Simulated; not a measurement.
Computed results, one entry a study.

### The 5-layer graphene (ABC) between two gates

The cell holds 10 atoms: 10 C. Its edges and angles: a = 2.465 Å, b = 2.465 Å, c = 56.911 Å, α = 90.0°, β = 90.0°, γ = 120.0°. Regions: layer 1: graphene, 2 atoms (2 C); layer 2: graphene, 2 atoms (2 C); layer 3: graphene, 2 atoms (2 C); layer 4: graphene, 2 atoms (2 C); layer 5: graphene, 2 atoms (2 C). Vacuum lies along c.

```
method                                      : plane-wave DFT, PBE-D3(BJ), built-in PAW (and 1 further level or step)
program                                     : unnamed code
settings of one run                         : cutoff 420 eV, 84×84×1 k-mesh, Fermi-Dirac occupations, smearing width 0.05 eV, 5 layers, stack 5-layer graphene (ABC), gates two, alike, added electrons 0, PAW set soft 2, distance from the layer to a gate 5 Å
cost                                        : 11 runs, 27 min in all on 8 threads of Intel Xeon Platinum 8259CL at 2.50GHz (Skylake/Cascade Lake), shared host (the runs of this entry)
notes                                       : The program’s warnings: xc potential rough in thin density.
gap with uncharged gates                    : none
gate voltage at 11×10¹³ holes per cm²       : -4.54 V
gate voltage at 6×10¹³ electrons per cm²    : +2.56 V
total capacitance near 9×10¹³ holes per cm² : 4.08 µF/cm²
```

Putting 11×10¹³ holes per cm² on the layer takes -4.54 V on the gates; how far the Fermi level moves against the bands is taken for single layers without spin and with an even electron count alone. Plates 5 Å apart on both sides would give 3.54 µF/cm² in vacuum; the computed total runs from 3.5 to 4.08 µF/cm². A value over that of the plates means that the screening charge has its centre outside the outer atoms; a low density of states works the other way.

[Logs are printed without paths, hosts, clocks, repeated set-up lines and the standing remarks that a program may print on its own settings, such as how far it seeks lower states.]

[Hosts, paths, dates, database ids (printed as entryN), source tags and the programs' standing remarks are cut or masked in the printed files.]

[Maps of the electrostatic potential energy from the program leave out the sawtooth potential of an applied field or a dipole correction, so their vacuum need not be flat; planar profiles and work functions include it.]
